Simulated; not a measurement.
# How the conductance of Rh/LiH/Pt changes with thickness, part 2 of 6

Wanted: T(E), the conductance and its decay constant for Rh/LiH/Pt. The lower electrode is Rh fcc(001), the upper one Pt fcc(001); the barrier is LiH rock salt(001) (non-polar). In the first transport cell, after relaxation, the nearest pair of electrode and barrier is Rh–Li at 2.94 Å, along the normal, at the lower face and Pt–Li at 2.93 Å, along the normal, at the upper one. All share a net of side 2.772 Å, which strains the lower electrode by +2.4 %, the upper one by -1.2 % and the barrier by -2.2 %, against typed lattice constants near PBE's. The first steps treat the bulk electrodes alone.

PBE DFT, plane waves, PAW files (the session's first sound run).

So far: Set-up; The strained electrode, electrode Rh fcc(001).

## Step 3: Layer spacing of the electrode, electrode Pt fcc(001)

System of this step: Pt. It takes space group I4/mmm (No. 139, tetragonal). The conventional cell has a = 2.772 Å, b = 2.772 Å, c = 4.005 Å, α = 90.00°, β = 90.00°, γ = 90.00°. Pt has 12 Pt at 2.77 to 2.80 Å nearest.

The electrode is held to the junction's net and relaxed along the normal; its spacing is used for the ideal lead layers.

The input, input.yaml:

```yaml
crystal:
  lattice:
    - [2.772, 0.0, 0.0]
    - [0.0, 2.772, 0.0]
    - [0.0, 0.0, 4.0048600036]
  atoms:
    - { symbol: Pt, position: [0.0, 0.0, 0.0] }
    - { symbol: Pt, position: [0.5, 0.5, 0.5] }
kpoints:
  mp_grid: { grid: [12, 12, 8] }
scf:
  occupations: { method: fermi_dirac, width: 0.1 }
  max_iter: 150
hamiltonian:
  xc: pbe
relax:
  f_tol: 0.01
  max_steps: 40
  cell: { fix: [a, b, angles] }
```

Launch:

```console
$ dft run input.yaml --threads 4 --pin off --max-ram 12288MiB --backend cpu --events-out ev --progress --plain --runs-dir out
```

Numbers of over 12 decimals in the logs are rounded to 6 here.

The log of the run:

```text
[...]
Crystal: 2 atoms, lattice volume = 30.773 Å³
Basis set: ecut = 420 eV, 617 PW (Γ), exchange–correlation on 40×40×54 points (8 copies of the dense FFT grid, shifted against one another)
Bands: 22, of which v1, the nominal top of the filled ones, is band 18 counted from 1 (17 counted from 0)
Symmetry: 32 space group operations
[...]
k-points: 140 of 1152
[...]
SCF iter   1: F=—  HF=-25046.078729 eV  |F-HF|=—  |Δ(HF+E_count)|=         —  Δρ=3.01e-3  dr2=4.03e-4  ethr=1.77e-3  ⟨swp⟩=4.9  Hψ=11799  notcnv=0
[...]
SCF iter   6: F=-25046.081536 eV  HF=-25046.081536 eV  |F-HF|=1.09e-10  |Δ(HF+E_count)|=  7.68e-10  Δρ=2.83e-6  dr2=1.87e-9  ethr=3.33e-11  ⟨swp⟩=2.0  Hψ=9561  notcnv=0
SCF 1 converged in 6 iterations: F = -25046.081536 eV  dr2 = 1.87e-9
[...]
relax step   1: F+E_penalty+E_count = -25046.08153619 eV  Δ(F+E_penalty+E_count) = +0.000e0 eV  max|allowed force component| = 7.119e-29 eV/Å  Δτ_max = 0.0000 Å  P = +4.752 GPa  Ω = 30.773 Å³  fix = [a, b, alpha, beta, gamma]  reactions: a +5.339, b +5.339 GPa  (6 SCF iters, dr2 threshold 1.00e-7 eV, accepted)
Crystal: 2 atoms, lattice volume = 31.428 Å³
[...]
SCF iter   6: F=-25046.082116 eV  HF=-25046.082116 eV  |F-HF|=1.49e-10  |Δ(HF+E_count)|=   5.05e-9  Δρ=1.88e-6  dr2=8.47e-10  ethr=4.08e-11  ⟨swp⟩=1.9  Hψ=8950  notcnv=0
SCF 2 converged in 6 iterations: F = -25046.082116 eV  dr2 = 8.47e-10
relax step   2: F+E_penalty+E_count = -25046.08211579 eV  Δ(F+E_penalty+E_count) = -5.796e-4 eV  max|allowed force component| = 1.080e-29 eV/Å  Δτ_max = 0.0000 Å  P = -0.510 GPa  Ω = 31.428 Å³  energy of the carried Pulay correction = -2.971e-4 eV  fix = [a, b, alpha, beta, gamma]  reactions: a +0.732, b +0.732 GPa  (6 SCF iters, dr2 threshold 2.00e-7 eV, accepted)
Crystal: 2 atoms, lattice volume = 31.130 Å³
[...]
SCF iter   6: F=-25046.085175 eV  HF=-25046.085175 eV  |F-HF|=1.82e-11  |Δ(HF+E_count)|=  7.06e-10  Δρ=8.05e-7  dr2=1.45e-10  ethr=6.83e-12  ⟨swp⟩=1.0  Hψ=7842  notcnv=0
SCF 3 converged in 6 iterations: F = -25046.085175 eV  dr2 = 1.45e-10
relax step   3: F+E_penalty+E_count = -25046.08517516 eV  Δ(F+E_penalty+E_count) = -3.059e-3 eV  max|allowed force component| = 2.169e-30 eV/Å  Δτ_max = 0.0000 Å  P = +1.785 GPa  Ω = 31.130 Å³  energy of the carried Pulay correction = -1.626e-4 eV  fix = [a, b, alpha, beta, gamma]  reactions: a +2.737, b +2.737 GPa  (6 SCF iters, dr2 threshold 2.00e-7 eV, accepted)
[...]
relax step   4: F+E_penalty+E_count = -25046.08518501 eV  Δ(F+E_penalty+E_count) = -9.849e-6 eV  max|allowed force component| = 1.708e-29 eV/Å  Δτ_max = 0.0000 Å  P = +1.883 GPa  Ω = 31.118 Å³  energy of the carried Pulay correction = -1.571e-4 eV  fix = [a, b, alpha, beta, gamma]  reactions: a +2.822, b +2.822 GPa  (6 SCF iters, dr2 threshold 3.45e-8 eV, accepted)
Basis set: ecut = 420 eV, 617 PW (Γ), exchange–correlation on 40×40×60 points (8 copies of the dense FFT grid, shifted against one another)
[...]
SCF iter   8: F=-25046.085338 eV  HF=-25046.085338 eV  |F-HF|=1.46e-11  |Δ(HF+E_count)|=  1.09e-11  Δρ=3.21e-10  dr2=2.31e-17  ethr=1.00e-12  ⟨swp⟩=1.3  Hψ=6879  notcnv=0
SCF 5 converged in 8 iterations: F = -25046.085338 eV  dr2 = 2.31e-17
relax step   5: F+E_penalty+E_count = -25046.08533828 eV  Δ(F+E_penalty+E_count) = -1.533e-4 eV  max|allowed force component| = 4.043e-30 eV/Å  Δτ_max = 0.0000 Å  P = +1.877 GPa  Ω = 31.118 Å³  fix = [a, b, alpha, beta, gamma]  reactions: a +2.818, b +2.818 GPa  stress off target by 3.68e-3 GPa on what of the cell is left free  SCF on the basis re-selected at this cell (its energy is not comparable with the rows above)  (8 SCF iters)
basis re-selected at this cell: Δ(F+E_penalty+E_count) = -1.533e-4 eV, ΔP = -0.005 GPa vs the last step (what re-selecting the basis moved, of the pressure what is left beyond the Pulay correction that the steps carried, after the strain that the cell walked since its last selection, with what the two solves' SCF thresholds leave and, on support functions, any second-order correction that the steps lacked; it is no measure of the basis error at this ecutwfc). The dense FFT grid was sized anew with the basis: this SCF ran on 20×20×30 points, the steps before it on 20×20×27, so part of this shift can come from that change (see relax.cell in the input reference). [rest of the remark cut]
SCF converged after 8 iterations
Free energy (F): -25046.085338 eV
[...]
Internal energy: -25045.974935 eV  (E = F + TS)
E sigma→0 (E₀):  -25046.030136 eV
Entropy (-TS):   -0.110404 eV (-55.202 meV/atom)
Fermi energy:    22.465537 eV
[...]
--- Stress (GPa, compression-positive) ---
        2.817651      -0.000000       0.000000
       -0.000000       2.817651       0.000000
        0.000000       0.000000      -0.003675
  P = ⅓ Tr σ = 1.8772 GPa (18.772 kbar)
--- Relaxed structure (4 steps of the walk, 4 accepted, 1 SCFs on fresh bases) ---
[...]
cell:  # Å, volume = 31.1178 Å³
    - [2.772, 0, 0.0]
    - [0, 2.772, 0.0]
    - [0.0, 0.0, 4.049701]
  atoms:
    - { symbol: Pt, position: [0.0, 0.0, 0.0] }
    - { symbol: Pt, position: [0.5, 0.5, 0.5] }
```

It took 4.9 s on 4 threads of Arm Neoverse V1, shared host; peak memory 0.38 GiB.

The steps of the relaxation:

| step | energy less that of the first step (eV) | largest force component (eV/Å) | pressure (GPa) | volume (Å³) |
| --- | --- | --- | --- | --- |
| 1 | 0.0000 | 0.0000 | 4.75 | 30.77 |
| 2 | -0.0006 | 0.0000 | -0.51 | 31.43 |
| 3 | -0.0036 | 0.0000 | 1.79 | 31.13 |
| 4 | -0.0036 | 0.0000 | 1.88 | 31.12 |
| 5* | -0.0038 | 0.0000 | 1.88 | 31.12 |

Relaxation steps marked * repeat the geometry before them on a plane-wave basis chosen anew for their cell, so energy and pressure can jump there.

The run keeps the 32 symmetry operations that it works with, so distortions that break them were not tested.

| conventional cell, symmetrised | before | after | change |
| --- | --- | --- | --- |
| a (Å) | 2.772 | 2.772 | +0.0 % |
| b (Å) | 2.772 | 2.772 | +0.0 % |
| c (Å) | 4.005 | 4.050 | +1.1 % |
| volume (Å³/atom) | 15.39 | 15.56 | +1.1 % |

Final coordinates:

```xyz
2
Lattice="2.7720 0.0000 0.0000 0.0000 2.7720 0.0000 0.0000 0.0000 4.0497" Properties=species:S:1:pos:R:3 pbc="T T T"
Pt    0.0000    0.0000    0.0000
Pt    1.3860    1.3860    2.0249
```

This step gave:

```
free energy  : -25046.0853 eV
Fermi energy : 22.47 eV
pressure     : 1.877 GPa
```

The cell grew by 1.1 % in volume.

## Step 4: Relaxation

System of this step: Rh/LiH/Pt. The cell holds 16 atoms: 4 Rh, 4 H, 4 Li and 4 Pt. Cell: a = 2.772 Å, b = 2.772 Å, c = 39.207 Å, α = 90.0°, β = 90.0°, γ = 90.0°. Vacuum lies along c.

The starting distances are typed guesses, too rough for a quantity that is exponential in distance. A short slab in vacuum serves: only the barrier and the layers next to it are taken over, and later cells can add or drop layers in the barrier's middle. The dipole correction removes the field that unlike faces would set up across the vacuum.

The input, input.yaml:

```yaml
crystal:
  lattice:
    - [2.772, 0.0, 0.0]
    - [0.0, 2.772, 0.0]
    - [0.0, 0.0, 39.2068700161]
  atoms:
    - { symbol: Rh, position: [0.5, 0.5, 0.2040458725] }
    - { symbol: Rh, position: [0.0, 0.0, 0.2520841372] }
    - { symbol: Rh, position: [0.5, 0.5, 0.300122402] }
    - { symbol: Rh, position: [0.0, 0.0, 0.3481606667] }
    - { symbol: H, position: [0.5, 0.5, 0.4183014354] }
    - { symbol: Li, position: [0.0, 0.0, 0.4183014354] }
    - { symbol: H, position: [0.0, 0.0, 0.4702420775] }
    - { symbol: Li, position: [0.5, 0.5, 0.4702420775] }
    - { symbol: H, position: [0.5, 0.5, 0.5221827195] }
    - { symbol: Li, position: [0.0, 0.0, 0.5221827195] }
    - { symbol: H, position: [0.0, 0.0, 0.5741233616] }
    - { symbol: Li, position: [0.5, 0.5, 0.5741233616] }
    - { symbol: Pt, position: [0.5, 0.5, 0.6427337862] }
    - { symbol: Pt, position: [0.0, 0.0, 0.6938072333] }
    - { symbol: Pt, position: [0.5, 0.5, 0.7448806804] }
    - { symbol: Pt, position: [0.0, 0.0, 0.7959541275] }
kpoints:
  mp_grid: { grid: [8, 8, 1] }
scf:
  occupations: { method: fermi_dirac, width: 0.1 }
  max_iter: 150
hamiltonian:
  xc: pbe
efield:
  axis: 3
  dipole_correction: true
relax:
  f_tol: 0.04
  max_steps: 60
output:
  forces: true
```

The log of the run:

```text
[...]
Crystal: 16 atoms, lattice volume = 301.265 Å³
Basis set: ecut = 420 eV, 5999 PW (Γ), exchange–correlation on 40×40×540 points (8 copies of the dense FFT grid, shifted against one another)
Bands: 94, of which v1, the nominal top of the filled ones, is band 78 counted from 1 (77 counted from 0)
Symmetry: 8 space group operations
[...]
k-points: 15 of 64
[...]
SCF iter   1: F=—  HF=-76585.235833 eV  |F-HF|=—  |Δ(HF+E_count)|=         —  Δρ=1.43e-2  dr2=2.67e1  ethr=1.77e-3  p=-0.033 e·Å  D=-1.99e-2 V/Å  ΔV_dip=0.78 eV  dr2_dipole=2.68e1  V_vac-E_F(+/−)=5.38/4.61 eV  ⟨swp⟩=7.0  Hψ=5595  notcnv=0  defer=22
efield: sawtooth ramp at fractional position 0.9500 (placed from the atoms, in the widest stretch of the axis that holds none; the zero of the levels goes with the place), width 0.1000; the density the first Hamiltonian is built on has a dipole p = -0.033 e·Å; the dipole correction subtracts the counter field D = -1.99e-2 V/Å, which shifts the + side's vacuum level by +0.78 eV against the − side's; the planar-averaged density in the ramp window peaks in size at 8.3e-5 e/Å³
[...]
SCF iter   2: F=—  HF=-76585.058498 eV  |F-HF|=—  |Δ(HF+E_count)|=   1.77e-1  Δρ=7.98e-3  dr2=2.71e0  ethr=1.77e-3  p=-0.027 e·Å  D=-1.60e-2 V/Å  ΔV_dip=0.63 eV  dr2_dipole=1.01e-2  V_vac-E_F(+/−)=5.63/5.00 eV  ⟨swp⟩=2.3  Hψ=1782  notcnv=0  defer=46
[...]
SCF iter   7: F=-76584.988845 eV  HF=-76584.988870 eV  |F-HF|=2.51e-5  |Δ(HF+E_count)|=   3.81e-6  Δρ=5.63e-5  dr2=2.73e-5  ethr=2.56e-8  p=-0.024 e·Å  D=-1.46e-2 V/Å  ΔV_dip=0.57 eV  dr2_dipole=2.96e-6  V_vac-E_F(+/−)=5.63/5.06 eV  ⟨swp⟩=4.0  Hψ=5605  notcnv=0
SCF 1 converged in 7 iterations: F = -76584.988845 eV  dr2 = 2.73e-5
[...]
relax step   1: F+E_penalty+E_count = -76584.98884508 eV  Δ(F+E_penalty+E_count) = +0.000e0 eV  max|allowed force component| = 7.102e-1 eV/Å  Δτ_max = 0.0000 Å  (7 SCF iters, dr2 threshold 4.00e-5 eV, accepted)
[...]
SCF iter   1: F=—  HF=-76585.196266 eV  |F-HF|=—  |Δ(HF+E_count)|=         —  Δρ=1.68e-2  dr2=2.16e0  ethr=1.40e-3  p=-0.024 e·Å  D=-1.46e-2 V/Å  ΔV_dip=0.57 eV  dr2_dipole=3.39e-1  V_vac-E_F(+/−)=5.55/4.97 eV  ⟨swp⟩=1.1  Hψ=5383  notcnv=0  defer=54
efield: sawtooth ramp at fractional position 0.9500 (handed on by an earlier solve), width 0.1000; the density the first Hamiltonian is built on has a dipole p = -0.024 e·Å; the dipole correction subtracts the counter field D = -1.46e-2 V/Å, which shifts the + side's vacuum level by +0.57 eV against the − side's; the planar-averaged density in the ramp window peaks in size at 8.3e-6 e/Å³
[...]
SCF iter   2: F=—  HF=-76585.103137 eV  |F-HF|=—  |Δ(HF+E_count)|=   9.31e-2  Δρ=7.70e-3  dr2=7.52e-1  ethr=1.39e-3  p=-0.022 e·Å  D=-1.34e-2 V/Å  ΔV_dip=0.52 eV  dr2_dipole=1.19e-1  V_vac-E_F(+/−)=5.63/5.11 eV  ⟨swp⟩=2.3  Hψ=1934  notcnv=0  defer=52
[...]
SCF iter   8: F=-76585.060798 eV  HF=-76585.060802 eV  |F-HF|=3.97e-6  |Δ(HF+E_count)|=   1.79e-8  Δρ=2.42e-5  dr2=5.70e-6  ethr=2.02e-8  p=-0.022 e·Å  D=-1.33e-2 V/Å  ΔV_dip=0.52 eV  dr2_dipole=9.32e-8  V_vac-E_F(+/−)=5.61/5.09 eV  ⟨swp⟩=4.0  Hψ=3959  notcnv=0
SCF 2 converged in 8 iterations: F = -76585.060798 eV  dr2 = 5.70e-6
relax step   2: F+E_penalty+E_count = -76585.06079844 eV  Δ(F+E_penalty+E_count) = -7.195e-2 eV  max|allowed force component| = 4.617e-1 eV/Å  Δτ_max = 0.1941 Å  (8 SCF iters, dr2 threshold 3.15e-5 eV, accepted)
[...]
SCF iter   1: F=—  HF=-76585.143290 eV  |F-HF|=—  |Δ(HF+E_count)|=         —  Δρ=8.91e-3  dr2=1.32e0  ethr=7.77e-4  p=-0.022 e·Å  D=-1.33e-2 V/Å  ΔV_dip=0.52 eV  dr2_dipole=3.26e-1  V_vac-E_F(+/−)=5.63/5.11 eV  ⟨swp⟩=1.2  Hψ=4677  notcnv=0  defer=47
[...]
eigensolver tolerance schedule calibrated: the retry pair's looser diagonalisation under-reported the residual by θ = 0.08 (0.14/decade); ethr = c·dr2/N_el runs at the constant in force after the calibration composes with the one it found (an armed cap, an earlier calibration), c = 5.3e-2
[...]
SCF iter   2: F=—  HF=-76585.128205 eV  |F-HF|=—  |Δ(HF+E_count)|=   1.51e-2  Δρ=4.06e-3  dr2=1.42e-1  ethr=4.48e-4  p=-0.019 e·Å  D=-1.16e-2 V/Å  ΔV_dip=0.46 eV  dr2_dipole=1.60e-2  V_vac-E_F(+/−)=5.51/5.06 eV  ⟨swp⟩=2.0  Hψ=1926  notcnv=0  defer=47
[...]
SCF iter   8: F=-76585.113659 eV  HF=-76585.113662 eV  |F-HF|=2.79e-6  |Δ(HF+E_count)|=   7.58e-8  Δρ=2.06e-5  dr2=3.76e-6  ethr=4.52e-9  p=-0.023 e·Å  D=-1.37e-2 V/Å  ΔV_dip=0.54 eV  dr2_dipole=9.31e-9  V_vac-E_F(+/−)=5.62/5.08 eV  ⟨swp⟩=4.0  Hψ=4447  notcnv=0
SCF 3 converged in 8 iterations: F = -76585.113659 eV  dr2 = 3.76e-6
relax step   3: F+E_penalty+E_count = -76585.11365877 eV  Δ(F+E_penalty+E_count) = -5.286e-2 eV  max|allowed force component| = 6.651e-2 eV/Å  Δτ_max = 0.1091 Å  (8 SCF iters, dr2 threshold 1.33e-5 eV, accepted)
SCF iter   1: F=—  HF=-76585.122462 eV  |F-HF|=—  |Δ(HF+E_count)|=         —  Δρ=4.24e-3  dr2=2.10e-1  ethr=1.96e-3  p=-0.023 e·Å  D=-1.37e-2 V/Å  ΔV_dip=0.54 eV  dr2_dipole=7.83e-3  V_vac-E_F(+/−)=5.62/5.09 eV  ⟨swp⟩=3.9  Hψ=2883  notcnv=0  defer=45
[...]
SCF iter  10: F=-76585.115583 eV  HF=-76585.115583 eV  |F-HF|=2.27e-8  |Δ(HF+E_count)|=   1.50e-8  Δρ=1.95e-6  dr2=3.31e-8  ethr=6.41e-11  p=-0.023 e·Å  D=-1.38e-2 V/Å  ΔV_dip=0.54 eV  dr2_dipole=1.54e-9  V_vac-E_F(+/−)=5.62/5.08 eV  ⟨swp⟩=3.8  Hψ=3806  notcnv=0
SCF 4 converged in 10 iterations: F = -76585.115583 eV  dr2 = 3.31e-8
relax step   4: F+E_penalty+E_count = -76585.11558289 eV  Δ(F+E_penalty+E_count) = -1.924e-3 eV  max|allowed force component| = 2.736e-2 eV/Å  Δτ_max = 0.0452 Å  (10 SCF iters, accepted)
SCF converged after 10 iterations
Free energy (F): -76585.115583 eV
[...]
Internal energy: -76584.608379 eV  (E = F + TS)
E sigma→0 (E₀):  -76584.861981 eV
Entropy (-TS):   -0.507204 eV (-31.700 meV/atom)
Fermi energy:    6.779061 eV
Dipole field:    D = -0.013764 V/Å  (p = -0.022916 e·Å, saw-weighted, corrected)
Work function:   Φ+ = 5.6224 eV   Φ− = 5.0828 eV
Levels:          The Fermi level and band energies are counted from a zero that moves with the ramp; work functions are not
[...]
--- Forces (eV/Å), atoms counted from 1 ---
  atom   1  Rh    -0.00000000     0.00000000     0.01425668
  atom   2  Rh     0.00000000     0.00000000    -0.01067419
  atom   3  Rh    -0.00000000     0.00000000     0.00502915
  atom   4  Rh     0.00000000     0.00000000    -0.01451648
  atom   5  H     -0.00000000     0.00000000    -0.01604308
  atom   6  Li    -0.00000000     0.00000000     0.00855475
  atom   7  H      0.00000000     0.00000000     0.00344294
  atom   8  Li     0.00000000     0.00000000    -0.00230921
  atom   9  H      0.00000000     0.00000000    -0.02735268
  atom  10  Li     0.00000000     0.00000000     0.02009625
  atom  11  H     -0.00000000     0.00000000     0.00206507
  atom  12  Li     0.00000000     0.00000000     0.01052336
  atom  13  Pt     0.00000000     0.00000000     0.00625981
  atom  14  Pt    -0.00000000     0.00000000    -0.00096265
  atom  15  Pt    -0.00000000     0.00000000     0.00527475
  atom  16  Pt     0.00000000     0.00000000    -0.00360186
  max |Σ_I F_I| component: 4.26e-5 eV/Å
--- Relaxed structure (4 steps of the walk, 4 accepted, 0 SCFs on fresh bases) ---
  F+E_penalty+E_count = -76585.11558289 eV   max|allowed force component| = 2.736e-2 eV/Å
  atoms:
    - { symbol: Rh, position: [0.5, 0.5, 0.204014] }
    - { symbol: Rh, position: [0, 0.0, 0.249606] }
    - { symbol: Rh, position: [0.5, 0.5, 0.298402] }
    - { symbol: Rh, position: [0, 0.0, 0.344052] }
    - { symbol: H, position: [0.5, 0.5, 0.419083] }
    - { symbol: Li, position: [0, 0.0, 0.419027] }
    - { symbol: H, position: [0, 0.0, 0.469199] }
    - { symbol: Li, position: [0.5, 0.5, 0.470041] }
    - { symbol: H, position: [0.5, 0.5, 0.520193] }
    - { symbol: Li, position: [0, 0.0, 0.521138] }
    - { symbol: H, position: [0, 0.0, 0.570095] }
    - { symbol: Li, position: [0.5, 0.5, 0.573112] }
    - { symbol: Pt, position: [0.5, 0.5, 0.647819] }
    - { symbol: Pt, position: [0, 0.0, 0.697944] }
    - { symbol: Pt, position: [0.5, 0.5, 0.748914] }
    - { symbol: Pt, position: [0, 0.0, 0.798850] }
```

It took 37 s on 4 threads; peak memory 1 GiB.

Step by step:

| step | energy less that of the first step (eV) | largest force component (eV/Å) |
| --- | --- | --- |
| 1 | 0.0000 | 0.7102 |
| 2 | -0.0720 | 0.4617 |
| 3 | -0.1248 | 0.0665 |
| 4 | -0.1267 | 0.0274 |

The run keeps the 8 symmetry operations that it works with, so distortions that break them were not tested.

The atoms that moved most (Å):

| atom | dx | dy | dz | length |
| --- | --- | --- | --- | --- |
| Pt13 | 0.000 | 0.000 | 0.199 | 0.199 |
| Pt14 | 0.000 | 0.000 | 0.162 | 0.162 |
| Rh4 | 0.000 | 0.000 | -0.161 | 0.161 |
| Pt15 | 0.000 | 0.000 | 0.158 | 0.158 |
| H11 | 0.000 | 0.000 | -0.158 | 0.158 |
| Pt16 | 0.000 | 0.000 | 0.114 | 0.114 |
| Rh2 | 0.000 | 0.000 | -0.097 | 0.097 |
| H9 | 0.000 | 0.000 | -0.078 | 0.078 |

The relaxed structure:

```cif
data_structure
_symmetry_space_group_name_H-M 'P 1'
_symmetry_Int_Tables_number 1
_cell_length_a 2.7720
_cell_length_b 2.7720
_cell_length_c 39.2069
_cell_angle_alpha 90.000
_cell_angle_beta 90.000
_cell_angle_gamma 90.000
_cell_volume 301.26
loop_
_atom_site_label
_atom_site_type_symbol
_atom_site_fract_x
_atom_site_fract_y
_atom_site_fract_z
_atom_site_occupancy
Rh1 Rh 0.50000 0.50000 0.20401 1
Rh2 Rh 0.00000 0.00000 0.24961 1
Rh3 Rh 0.50000 0.50000 0.29840 1
Rh4 Rh 0.00000 0.00000 0.34405 1
H5 H 0.50000 0.50000 0.41908 1
Li6 Li 0.00000 0.00000 0.41903 1
H7 H 0.00000 0.00000 0.46920 1
Li8 Li 0.50000 0.50000 0.47004 1
H9 H 0.50000 0.50000 0.52019 1
Li10 Li 0.00000 0.00000 0.52114 1
H11 H 0.00000 0.00000 0.57009 1
Li12 Li 0.50000 0.50000 0.57311 1
Pt13 Pt 0.50000 0.50000 0.64782 1
Pt14 Pt 0.00000 0.00000 0.69794 1
Pt15 Pt 0.50000 0.50000 0.74891 1
Pt16 Pt 0.00000 0.00000 0.79885 1
```

Numbers from this step:

* free energy: -76585.1156 eV
* Fermi energy: 6.779 eV
* work function, upper face: 5.622 eV
* work function, lower face: 5.083 eV
* dipole moment: -0.02292 e·Å
* dipole field: -0.01376 V/Å

The largest force component on a free atom ends at 0.027 eV/Å. The work functions of the outer faces are 5.08 and 5.62 eV.

(Part 2 of 6 ends here.)

[Logs are printed without paths, hosts, clocks, repeated set-up lines and the standing remarks that a program may print on its own settings, such as how far it seeks lower states.]

[Hosts, paths, dates, database ids (printed as entryN), source tags and the programs' standing remarks are cut or masked in the printed files.]
